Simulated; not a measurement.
# 3-layer honeycomb GeSe (AB) in a perpendicular field, part 2 of 3

What dipole does a perpendicular field induce in the 3-layer honeycomb GeSe (AB), and does the gap follow? A positive field points along +c.

Plane-wave DFT, PBE-D3(BJ), built-in PAW.

So far. Step 2 (Relaxation): The lattice constant a goes from 3.670 to 3.663 Å.

**3. Single point, field 0**

A sawtooth potential applies the field, turning back in the middle of the vacuum. With the dipole correction the typed value is the field outside the slab. The induced dipole is small, so the SCF threshold is tight.

The cell differs from the one that the last finished run ended in (c 44.700 → 28.854 Å).

input.yaml

```yaml
crystal:
  lattice:
    - [3.6630042727, 0.0, 0.0]
    - [-1.8315021363, 3.1722547543, 0.0]
    - [0.0, 0.0, 28.8543564542]
  atoms:
    - { symbol: Se, position: [0.6666666667, 0.3333333333, 0.3119113058] }
    - { symbol: Ge, position: [0.3333333333, 0.6666666667, 0.3615657953] }
    - { symbol: Se, position: [0.0, 0.0, 0.459830346] }
    - { symbol: Ge, position: [0.6666666667, 0.3333333333, 0.5097981178] }
    - { symbol: Se, position: [0.6666666667, 0.3333333333, 0.6379515042] }
    - { symbol: Ge, position: [0.3333333333, 0.6666666667, 0.6880886942] }
kpoints:
  mp_grid: { grid: [18, 18, 1] }
  band_path:
    path: [[0, 0, 0], [0.5, 0, 0], [0.33333333, 0.33333333, 0], [0, 0, 0]]
    npoints: 16
hamiltonian:
  xc: pbe
  dispersion: d3bj
scf:
  occupations: { method: fermi_dirac, width: 0.02585 }
  convergence: { dr2_threshold: 1.0e-10 }
efield:
  axis: 3
  dipole_correction: true
  ramp_position: 0.97
  ramp_width: 0.06
  amplitude: 0
output:
  dos: { projected: true, e_range: [-6, 5] }
  bader: true
  write_potential: true
  write_density: true
  volumetric_format: npy
  elf: true
```

On the command line:

```bash
$ dft run input.yaml --threads 4 --pin off --max-ram 6144MiB --backend cpu --events-out ev --progress --plain --runs-dir out
```

Numbers of over 12 decimals in the logs are rounded to 6 here.

Output:

```text
[...]
Crystal: 6 atoms, lattice volume = 335.287 Å³
Basis set: ecut = 420 eV, 6505 PW (Γ)
Bands: 54, of which v1, the nominal top of the filled ones, is band 45 counted from 1 (44 counted from 0)
Symmetry: 6 space group operations
[...]
k-points: 37 of 324 (time reversal used)
[...]
SCF iter   1: F=—  HF=-29294.834834 eV  |F-HF|=—  |Δ(HF+E_count)|=         —  Δρ=2.25e-3  dr2=7.10e-2  ethr=1.77e-3  p=0.148 e·Å  D=7.98e-2 V/Å  ΔV_dip=-2.30 eV  dr2_dipole=3.55e-2  V_vac-E_F(+/−)=3.26/5.57 eV  ⟨swp⟩=7.4  Hψ=7770  notcnv=0  defer=5
efield: sawtooth ramp at fractional position 0.9700 (set: `efield.ramp_position`, or a place that a band, a saddle search or an elastic batch's reference lends), width 0.0600; the density the first Hamiltonian is built on has a dipole p = 0.148 e·Å; the dipole correction subtracts the counter field D = 7.98e-2 V/Å, which shifts the + side's vacuum level by -2.30 eV against the − side's; the planar-averaged density in the ramp window peaks in size at 1.9e-5 e/Å³
[...]
SCF iter   2: F=—  HF=-29294.834176 eV  |F-HF|=—  |Δ(HF+E_count)|=   6.58e-4  Δρ=1.85e-3  dr2=1.04e-1  ethr=7.89e-5  p=0.068 e·Å  D=3.66e-2 V/Å  ΔV_dip=-1.06 eV  dr2_dipole=5.07e-2  V_vac-E_F(+/−)=3.85/4.91 eV  ⟨swp⟩=3.1  Hψ=3058  notcnv=0  defer=95
[...]
SCF iter  14: F=-29294.821136 eV  HF=-29294.821136 eV  |F-HF|=1.46e-11  |Δ(HF+E_count)|=  4.00e-11  Δρ=4.45e-8  dr2=2.10e-11  ethr=1.00e-12  p=0.093 e·Å  D=5.01e-2 V/Å  ΔV_dip=-1.45 eV  dr2_dipole=7.21e-13  V_vac-E_F(+/−)=3.61/5.05 eV  ⟨swp⟩=8.9  Hψ=4985  notcnv=0
SCF 1 converged in 14 iterations: F = -29294.821136 eV  dr2 = 2.10e-11
[...]
NSCF: frozen V_eff on 49 k-points
efield: sawtooth ramp at fractional position 0.9700 (kept from the solve that this one continues, or follows in the run), width 0.0600; the density the first Hamiltonian is built on has a dipole p = 0.093 e·Å; the dipole correction subtracts the counter field D = 5.01e-2 V/Å, which shifts the + side's vacuum level by -1.45 eV against the − side's; the planar-averaged density in the ramp window peaks in size at 1.0e-5 e/Å³
[...]
SCF converged after 14 iterations
Free energy (F): -29294.821136 eV
[...]
Internal energy: -29294.821126 eV  (E = F + TS)
E sigma→0 (E₀):  -29294.821131 eV
Entropy (-TS):   -0.000010 eV (-0.002 meV/atom)
Fermi energy:    1.306827 eV
Dipole field:    D = 0.050133 V/Å  (p = 0.092892 e·Å, saw-weighted, corrected)
Work function:   Φ+ = 3.6069 eV   Φ− = 5.0535 eV
Levels:          The Fermi level and band energies are counted from a zero that moves with the ramp; work functions are not
[...]
--- Band table (eV; the first three rows and the last of 37) ---
  k-point 0: bands = [... 41 lower, -0.4113, 0.2001, 0.2001, 0.9305, 1.8189, 2.4673, 3.5302, 3.9248, ... 5 higher]
  k-point 1: bands = [... 41 lower, -0.3855, -0.1533, 0.1392, 1.0317, 2.0598, 2.6855, 3.6191, 3.8262, ... 5 higher]
  k-point 2: bands = [... 41 lower, -0.6416, -0.3326, -0.0255, 1.0823, 2.3989, 2.8969, 3.7015, 3.7692, ... 5 higher]
  k-point 36: bands = [... 41 lower, -1.8506, -1.6187, -1.1104, -0.7386, 1.8138, 2.3083, 2.7782, 3.6690, ... 5 higher]
--- Bader charges: 6 sites ---
  site symbol  charge [e]  shift [e]
     0     Se     -0.5613     0.0013
     1     Ge      0.5917     0.0013
     2     Se     -0.5752     0.0013
     3     Ge      0.5585     0.0013
     4     Se     -0.5707     0.0013
     5     Ge      0.5570     0.0013
  estimated error of the sums over rays = 2.8e-4 e
```

Run time: 50 s. Hardware: 4 threads of Arm Neoverse V1, shared host; peak memory 1.1 GiB.

In the SCF lines HF is the Harris–Foulkes energy and dr2 the Hartree energy of the density residual, in eV; the loop may stop once dr2 is under the threshold and the program's other checks hold. Hψ counts applications of the Hamiltonian.

Numbers from this step:

```
dipole along the normal            : 0.09289 e·Å
gap along the path                 : 0.4143 eV
smallest direct gap along the path : 0.8885 eV
step between the vacuum levels     : -1.447 eV
ionisation energy, upper face      : 3.821 eV
electron affinity, upper face      : 3.407 eV
ionisation energy, lower face      : 5.268 eV
gap, the smaller of path and mesh  : 0.4143 eV
```

Running mean over a fixed 2.7 Å (it still follows the layers) of the planar mean; the ramp of the sawtooth is left out. Table of electron's electrostatic potential energy less the Fermi level by z:

| z (Å) | electron's electrostatic potential energy less the Fermi level (eV) |
| --- | --- |
| 3.5 | 5.05 |
| 4.0 | 5.05 |
| 4.5 | 5.05 |
| 5.0 | 5.05 |
| 5.5 | 5.04 |
| 6.0 | 5.01 |
| 6.5 | 4.85 |
| 7.0 | 4.18 |
| 7.5 | 2.81 |
| 8.0 | 1.18 |
| 8.5 | -0.705 |
| 9.0 | -2.77 |
| 9.5 | -4.51 |
| 10.0 | -4.60 |
| 10.5 | -3.55 |
| 11.0 | -2.27 |
| 11.5 | -1.42 |
| 12.0 | -0.829 |
| 12.5 | -0.995 |
| 13.0 | -2.37 |
| 13.5 | -4.28 |
| 14.0 | -5.35 |
| 14.5 | -4.73 |
| 15.0 | -3.39 |
| 15.5 | -1.68 |
| 16.0 | 0.148 |
| 16.5 | 1.32 |
| 17.0 | 1.03 |
| 17.5 | -0.276 |
| 18.0 | -2.07 |
| 18.5 | -4.10 |
| 19.0 | -5.61 |
| 19.5 | -5.41 |
| 20.0 | -4.19 |
| 20.5 | -2.55 |
| 21.0 | -0.607 |
| 21.5 | 1.49 |
| 22.0 | 2.92 |
| 22.5 | 3.42 |
| 23.0 | 3.55 |
| 23.5 | 3.59 |
| 24.0 | 3.60 |
| 24.5 | 3.61 |
| 25.0 | 3.61 |
| 25.5 | 3.61 |

The density of states has structure finer than the step of the table below, so its rows give means over 0.2 eV, whole bins alone (the curve runs from -6 to 2.19 eV). Peaks (eV: height): -4.79: 8.63, -3.85: 14.5, -3.24: 10.9, -2.44: 9.67, -1.56: 8.23, 1.00: 11.3, 2.05: 9.83.

The density of states by energy, zero at the Fermi level of the run, which the smearing sets inside the gap; means over each step:

energy (eV), density of states (states/eV a cell) and a bar:
```
     -5.8        0.0 
     -5.6        0.3 #
     -5.4        0.5 ##
     -5.2        2.0 ########
     -5.0        5.1 #####################
     -4.8        5.7 ########################
     -4.6        2.9 ############
     -4.4        2.9 ############
     -4.2        3.2 ##############
     -4.0        3.8 ################
     -3.8        6.4 ###########################
     -3.6        3.9 ################
     -3.4        3.5 ###############
     -3.2        5.4 #######################
     -3.0        4.2 ##################
     -2.8        5.4 #######################
     -2.6        5.2 ######################
     -2.4        7.1 ##############################
     -2.2        3.6 ###############
     -2.0        2.5 ###########
     -1.8        2.9 ############
     -1.6        5.4 #######################
     -1.4        2.0 ########
     -1.2        1.6 #######
     -1.0        1.0 ####
     -0.8        0.8 ####
     -0.6        0.8 ###
     -0.4        0.9 ####
     -0.2        0.8 ###
      0.0        0.0 
      0.2        0.4 ##
      0.4        1.5 ######
      0.6        2.5 ###########
      0.8        4.6 ###################
      1.0        5.6 ########################
      1.2        2.7 ###########
      1.4        1.6 #######
      1.6        1.9 ########
      1.8        2.3 ##########
      2.0        5.8 ########################
```

Projected DOS per atom over height of the atomic layer and energy from the Fermi level. Layers: Se Ge Se Ge Se Ge from below.

Ten even steps from '_' (0.00 states/eV) to '@' (1.59 states/eV), each cell a mean:
```
==%%::++::++
......--____
__..::==::--
....--**++@@
____....::++
____________
....________
....________
::::________
**==....____
**++==--::::
==::==::::..
##--%%**%%**
==::++::%%**
@@--**::==..
++::++::++::
%%==##--++::
....==..##::
::::%%==++::
____==::@@++
________....
____________
```
Columns: height of the atomic layer (Å) from 9 to 19.9 (not evenly spaced); rows upwards: energy from the Fermi level (eV) from -5.96 to 2.14.

Electronic bands along the path, in eV, zero at the Fermi level of the run, which the smearing sets inside the gap:

| point | band 42 | band 43 | band 44 | band 45 | band 46 | band 47 | band 48 | band 49 |
| --- | --- | --- | --- | --- | --- | --- | --- | --- |
| Γ | -1.72 | -1.11 | -1.11 | -0.38 | 0.51 | 1.16 | 2.22 | 2.62 |
| halfway | -2.38 | -1.93 | -1.63 | -0.75 | 0.47 | 1.08 | 1.86 | 2.75 |
| M | -3.11 | -2.82 | -2.53 | -1.66 | 0.43 | 0.62 | 1.73 | 1.92 |
| halfway | -3.24 | -2.91 | -2.53 | -1.66 | 0.86 | 1.00 | 2.07 | 2.33 |
| K | -3.16 | -2.93 | -2.42 | -2.05 | 0.51 | 1.00 | 1.47 | 2.36 |
| halfway | -2.79 | -2.30 | -1.58 | -0.73 | 1.07 | 1.51 | 2.31 | 2.48 |
| Γ | -1.72 | -1.11 | -1.11 | -0.38 | 0.51 | 1.16 | 2.22 | 2.62 |

Electrostatic potential energy in the ca plane at fractional y = 0.333, with atoms of Se and Ge within 0.2 Å of it. With pseudopotentials it is smooth inside the atoms' cores, unlike the true potential.

Values in eV, 6 rows by 16 columns, each cell a mean:
```
  6   6   6   6   6   6  -1 -13  -1   3   4   2  -8 -12   3   3
  6   6   6   6   6   6  -7 -10  -7   4   5   2 -19 -22   1  -1
  6   6   6   6   6   6  -6 -13  -6   4   5   3 -17 -21   2   0
  6   6   6   6   6   6   2  -7  -1   3   4   2  -4  -6   4   4
  6   6   6   6   6   6   5   3  -2   0   3  -3   0   3   5   5
  6   6   6   6   6   6   5   2  -1   1   4  -2   0   2   4   5
```
Columns run along c (16.0 Å, from fractional 0.06 to 0.61 of the cell; values clipped at the 3rd and 97th percentile), rows up along a (3.7 Å). Atoms in or near the plane, at fractional coordinates: Se at (0.31, 0.67), Ge at (0.51, 0.67).

Valence density in the ca plane at fractional y = 0.333, with atoms of Se and Ge within 0.2 Å of it. It is the smooth field of the valence electrons, not physical close to the nuclei.

Values in e/Å³, 6 rows by 16 columns, each cell a mean:
```
 0  0  0  0  0  0  0  1  0  0  0  0  1  1  0  0
 0  0  0  0  0  0  1 15  1  0  0  0  5 12  0  0
 0  0  0  0  0  0  1  9  1  0  0  0  3  7  0  0
 0  0  0  0  0  0  0  1  0  0  0  0  0  0  0  0
 0  0  0  0  0  0  0  0  0  0  0  0  0  0  0  0
 0  0  0  0  0  0  0  0  0  0  0  0  0  0  0  0
```
Columns run along c (16.0 Å, from fractional 0.06 to 0.61 of the cell), rows up along a (3.7 Å). Atoms in or near the plane, at fractional coordinates: Se at (0.31, 0.67), Ge at (0.51, 0.67).

ELF in the ca plane at fractional y = 0.333, with atoms of Se and Ge within 0.2 Å of it. It is the smooth field of the valence electrons, not physical close to the nuclei.

Ten even steps from '0' (0.00) to '9' (0.86), each cell a mean:
```
00000000000000136888887543210135554456861037
00000000000001358998788631000012333235783169
00000000000001479996357641000001232003783179
00000000000001479996247641000001222003783179
00000000000001368998678631000012333225783169
00000000000000136889887633210134554446872048
00000000000000012456665444421367765445530014
00000000000000000011233345521478775321100000
00000000000000000001223345521478775311000000
00000000000000002355665445421367765444420013
```
Columns run along c (16.0 Å, from fractional 0.06 to 0.61 of the cell), rows up along a (3.7 Å). Atoms in or near the plane, at fractional coordinates: Se at (0.31, 0.67), Ge at (0.51, 0.67).

The gap is 0.41 eV, with the valence edge 3.82 eV and the conduction edge 3.41 eV under the upper vacuum level.

**4. Single point, field 0.1 V/Å**

Changes to input.yaml since step 3:

```diff
@@ -28,6 +28,4 @@
   ramp_width: 0.06
-  amplitude: 0
+  amplitude: 0.1
 output:
-  dos: { projected: true, e_range: [-6, 5] }
-  bader: true
   write_potential: true
@@ -35,2 +33 @@
   volumetric_format: npy
-  elf: true
```

Output:

```text
[...]
Crystal: 6 atoms, lattice volume = 335.287 Å³
Basis set: ecut = 420 eV, 6505 PW (Γ)
Bands: 54, of which v1, the nominal top of the filled ones, is band 45 counted from 1 (44 counted from 0)
Symmetry: 6 space group operations
[...]
k-points: 37 of 324 (time reversal used)
[...]
k-point 0: bands = [... 41 lower, -0.4287, 0.1484, 0.1484, 0.8962, 1.8833, 2.4627, 3.4872, 3.9941, ... 5 higher]
  k-point 1: bands = [... 41 lower, -0.3827, -0.2036, 0.0876, 0.9960, 2.1280, 2.6802, 3.5781, 3.8947, ... 5 higher]
  k-point 2: bands = [... 41 lower, -0.6591, -0.3190, -0.0770, 1.0445, 2.4746, 2.8919, 3.6823, 3.8197, ... 5 higher]
  k-point 36: bands = [... 41 lower, -1.9010, -1.5447, -1.1254, -0.7863, 1.8851, 2.2926, 2.7365, 3.7143, ... 5 higher]
[key lines of the parts left out:]
SCF converged after 16 iterations
Free energy (F): -29294.834357 eV
Fermi energy:    1.310152 eV
Dipole field:    D = 0.092540 V/Å  (p = 0.171469 e·Å, saw-weighted, corrected)
```

Elapsed: 42 s, on 4 threads; peak memory 1.1 GiB.

The dipole is 0.171 e·Å, 0.0786 e·Å from its value without field, and the gap 0.496 eV.

**5. Single point, field -0.1 V/Å**

Changes to input.yaml since step 4:

```diff
@@ -28,3 +28,3 @@
   ramp_width: 0.06
-  amplitude: 0.1
+  amplitude: -0.1
 output:
```

Output:

```text
[...]
Crystal: 6 atoms, lattice volume = 335.287 Å³
Basis set: ecut = 420 eV, 6505 PW (Γ)
Bands: 54, of which v1, the nominal top of the filled ones, is band 45 counted from 1 (44 counted from 0)
Symmetry: 6 space group operations
[...]
k-points: 37 of 324 (time reversal used)
[...]
k-point 0: bands = [... 41 lower, -0.3966, 0.2478, 0.2478, 0.9611, 1.7539, 2.4728, 3.5698, 3.8570, ... 5 higher]
  k-point 1: bands = [... 41 lower, -0.3877, -0.1058, 0.1869, 1.0643, 1.9905, 2.6912, 3.6549, 3.7608, ... 5 higher]
  k-point 2: bands = [... 41 lower, -0.6267, -0.3434, 0.0220, 1.1174, 2.3224, 2.9005, 3.6626, 3.7739, ... 5 higher]
  k-point 36: bands = [... 41 lower, -1.8044, -1.6907, -1.0969, -0.6948, 1.7440, 2.3214, 2.8165, 3.6187, ... 5 higher]
[key lines of the parts left out:]
SCF converged after 17 iterations
Free energy (F): -29294.815795 eV
Fermi energy:    1.298611 eV
Dipole field:    D = 0.007457 V/Å  (p = 0.013818 e·Å, saw-weighted, corrected)
```

Elapsed: 44 s, on 4 threads; peak memory 1.1 GiB.

The dipole is 0.0138 e·Å, -0.0791 e·Å from its value without field, and the gap 0.327 eV.

**6. Single point, field 0.2 V/Å**

Changes to input.yaml since step 5:

```diff
@@ -28,3 +28,3 @@
   ramp_width: 0.06
-  amplitude: -0.1
+  amplitude: 0.2
 output:
```

Output:

```text
[...]
Crystal: 6 atoms, lattice volume = 335.287 Å³
Basis set: ecut = 420 eV, 6505 PW (Γ)
Bands: 54, of which v1, the nominal top of the filled ones, is band 45 counted from 1 (44 counted from 0)
Symmetry: 6 space group operations
[...]
k-points: 37 of 324 (time reversal used)
[...]
k-point 0: bands = [... 41 lower, -0.4479, 0.0935, 0.0935, 0.8594, 1.9445, 2.4608, 3.4417, 4.0627, ... 5 higher]
  k-point 1: bands = [... 41 lower, -0.3802, -0.2538, 0.0328, 0.9581, 2.1928, 2.6773, 3.5339, 3.9642, ... 5 higher]
  k-point 2: bands = [... 41 lower, -0.6786, -0.3019, -0.1315, 1.0049, 2.5474, 2.8873, 3.6451, 3.8857, ... 5 higher]
  k-point 36: bands = [... 41 lower, -1.9546, -1.4696, -1.1413, -0.8369, 1.9567, 2.2747, 2.6924, 3.7524, ... 5 higher]
[key lines of the parts left out:]
SCF converged after 16 iterations
Free energy (F): -29294.855419 eV
Fermi energy:    1.306674 eV
Dipole field:    D = 0.134771 V/Å  (p = 0.249719 e·Å, saw-weighted, corrected)
```

Run time: 42 s. Hardware: 4 threads; peak memory 1.1 GiB; 2.7 min of CPU time.

The dipole is 0.250 e·Å, 0.157 e·Å from its value without field, and the gap 0.565 eV.

**7. Single point, field -0.2 V/Å**

Changes to input.yaml since step 6:

```diff
@@ -28,3 +28,3 @@
   ramp_width: 0.06
-  amplitude: 0.2
+  amplitude: -0.2
 output:
```

Output:

```text
[...]
Crystal: 6 atoms, lattice volume = 335.287 Å³
Basis set: ecut = 420 eV, 6505 PW (Γ)
Bands: 54, of which v1, the nominal top of the filled ones, is band 45 counted from 1 (44 counted from 0)
Symmetry: 6 space group operations
[...]
k-points: 37 of 324 (time reversal used)
[...]
k-point 0: bands = [... 41 lower, -0.3856, 0.2893, 0.2893, 0.9862, 1.6914, 2.4774, 3.6039, 3.7935, ... 5 higher]
  k-point 1: bands = [... 41 lower, -0.3904, -0.0639, 0.2283, 1.0918, 1.9232, 2.6955, 3.6706, 3.7137, ... 5 higher]
  k-point 2: bands = [... 41 lower, -0.6155, -0.3524, 0.0633, 1.1479, 2.2479, 2.9012, 3.6001, 3.7971, ... 5 higher]
  k-point 36: bands = [... 41 lower, -1.7644, -1.7581, -1.0861, -0.6568, 1.6780, 2.3310, 2.8495, 3.5668, ... 5 higher]
[key lines of the parts left out:]
SCF converged after 17 iterations
Free energy (F): -29294.818399 eV
Fermi energy:    1.287112 eV
Dipole field:    D = -0.035671 V/Å  (p = -0.066095 e·Å, saw-weighted, corrected)
```

Run time: 44 s. Hardware: 4 threads; peak memory 1.1 GiB.

The dipole is -0.0661 e·Å, -0.159 e·Å from its value without field, and the gap 0.242 eV.

**8. Single point, field 0.35 V/Å**

Changes to input.yaml since step 7:

```diff
@@ -28,4 +28,6 @@
   ramp_width: 0.06
-  amplitude: -0.2
+  amplitude: 0.35
 output:
+  dos: { projected: true, e_range: [-6, 5] }
+  bader: true
   write_potential: true
@@ -33 +35,2 @@
   volumetric_format: npy
+  elf: true
```

Output:

```text
[...]
Crystal: 6 atoms, lattice volume = 335.287 Å³
Basis set: ecut = 420 eV, 6505 PW (Γ)
Bands: 54, of which v1, the nominal top of the filled ones, is band 45 counted from 1 (44 counted from 0)
Symmetry: 6 space group operations
[...]
k-points: 37 of 324 (time reversal used)
[...]
k-point 36: bands = [... 41 lower, -2.0398, -1.3563, -1.1663, -0.9171, 2.0623, 2.2446, 2.6236, 3.7917, ... 5 higher]
--- Bader charges: 6 sites ---
  site symbol  charge [e]  shift [e]
     0     Se     -0.5837     0.0013
     1     Ge      0.5997     0.0013
     2     Se     -0.5850     0.0013
     3     Ge      0.5729     0.0013
     4     Se     -0.5851     0.0013
     5     Ge      0.5812     0.0013
  estimated error of the sums over rays = 2.9e-4 e
[key lines of the parts left out:]
SCF converged after 15 iterations
Free energy (F): -29294.901653 eV
Fermi energy:    1.286126 eV
Dipole field:    D = 0.197894 V/Å  (p = 0.366681 e·Å, saw-weighted, corrected)
```

The job ended after 54 s (4 threads; peak memory 1.1 GiB; 3.6 min of CPU time).

The dipole is 0.367 e·Å, 0.274 e·Å from its value without field, and the gap 0.645 eV.

(Part 2 of 3 ends here.)

[Logs are printed without paths, hosts, clocks, repeated set-up lines and the standing remarks that a program may print on its own settings, such as how far it seeks lower states.]

[Hosts, paths, dates, database ids (printed as entryN), source tags and the programs' standing remarks are cut or masked in the printed files.]

[Maps of the electrostatic potential energy from the program leave out the sawtooth potential of an applied field or a dipole correction, so their vacuum need not be flat; planar profiles and work functions include it.]

[The density of states shown here was stored with 400 of the rows of the run's finer table, so its peaks can read low, often by over a quarter, or be missed, and its means over a window can be off by a tenth or more.]
